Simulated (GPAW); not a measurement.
## Bi chain with one bond drawn out by 0.6 Å: current against bias, fitted and tested on a withheld row

System: Bi chain with one bond drawn out by 0.6 Å, 8 Bi in the cell. Cell as run: a = 9.000, b = 9.000, c = 23.800 Å, angles 90.0, 90.0, 90.0°, 8 atoms.

Method: GPAW LCAO, PAW setups; Landauer transmission from Green's functions with principal layers (ASE), zero bias; GPAW LCAO, PAW setups; Landauer transmission from Green's functions with principal layers (ASE), zero bias (GPAW 26.7.0). Settings shared by all rows: DZP basis, LDA, grid spacing 0.2 Å, smearing width 0.1 eV, energies (-3, 3, 0.075) eV, broadening 0.0001 eV, 1×1×3 SCF mesh, 19 k-points along the leads, period 5.8 Å, temperature 300 K, stretch 0.6 Å. The geometry was built from estimated bond lengths and not relaxed, so the numbers describe this model structure. Spin-orbit coupling is left out, which matters for the heavy atoms here. The currents use the zero-bias T(E) throughout, which holds only while the bias is small against the distance to the nearest feature.

Current through one cell, from the zero-bias transmission. not self-consistent under bias; the bias window is split evenly.

The table, with one value held back:

| bias (V) | current (μA) |
| --- | --- |
| 0.1 | 16.6 |
| 0.2 | 33.1 |
| 0.5 | 82.5 |
| 1 | 162.7 |
| 1.5 | ? |
| 2 | 308.9 |

**Question.** Fit the rows given and predict the current at bias = 1.5 V.

**Law.** With a transmission fixed at zero bias and a window split evenly, the current is odd in the bias: the first term is the conductance and the next ones follow the change of the transmission across the window. In symbols, I = c1 V + c3 V³ + c5 V⁵, with current in μA.

**Fit.** Least squares on 5 rows gives c1 = 165.766, c3 = -3.1432 and c5 = 0.078576.

| bias (V) | computed | fit | computed − fit |
| --- | --- | --- | --- |
| 0.1 | 16.6 | 16.57 | 0.03 |
| 0.2 | 33.1 | 33.13 | -0.03 |
| 0.5 | 82.5 | 82.49 | 0.01 |
| 1 | 162.7 | 162.70 | 0.00 |
| 2 | 308.9 | 308.90 | 0.00 |

In this fit the linear term is a conductance of 2.14 G₀ (G₀ = 77.48 μS).

**Prediction.** At bias = 1.5 V the law predicts 238.64 μA. The computed value is 238.6 μA, within one unit of its last digit of the prediction. The row lies between fitted rows, so this is an interpolation. The miss is of the size of the rounding of the printed values.

Run time: 24 s on 1 thread of Intel Xeon Platinum 8488C (Sapphire Rapids), shared host (GPAW, transmission, LDA, LCAO, Bi, 8 atoms, k-mesh 1×1×3, basis dzp, transverse mesh 1×1).

[Hosts, paths, dates, database ids (printed as entryN), source tags and the programs' standing remarks are cut or masked in the printed files.]
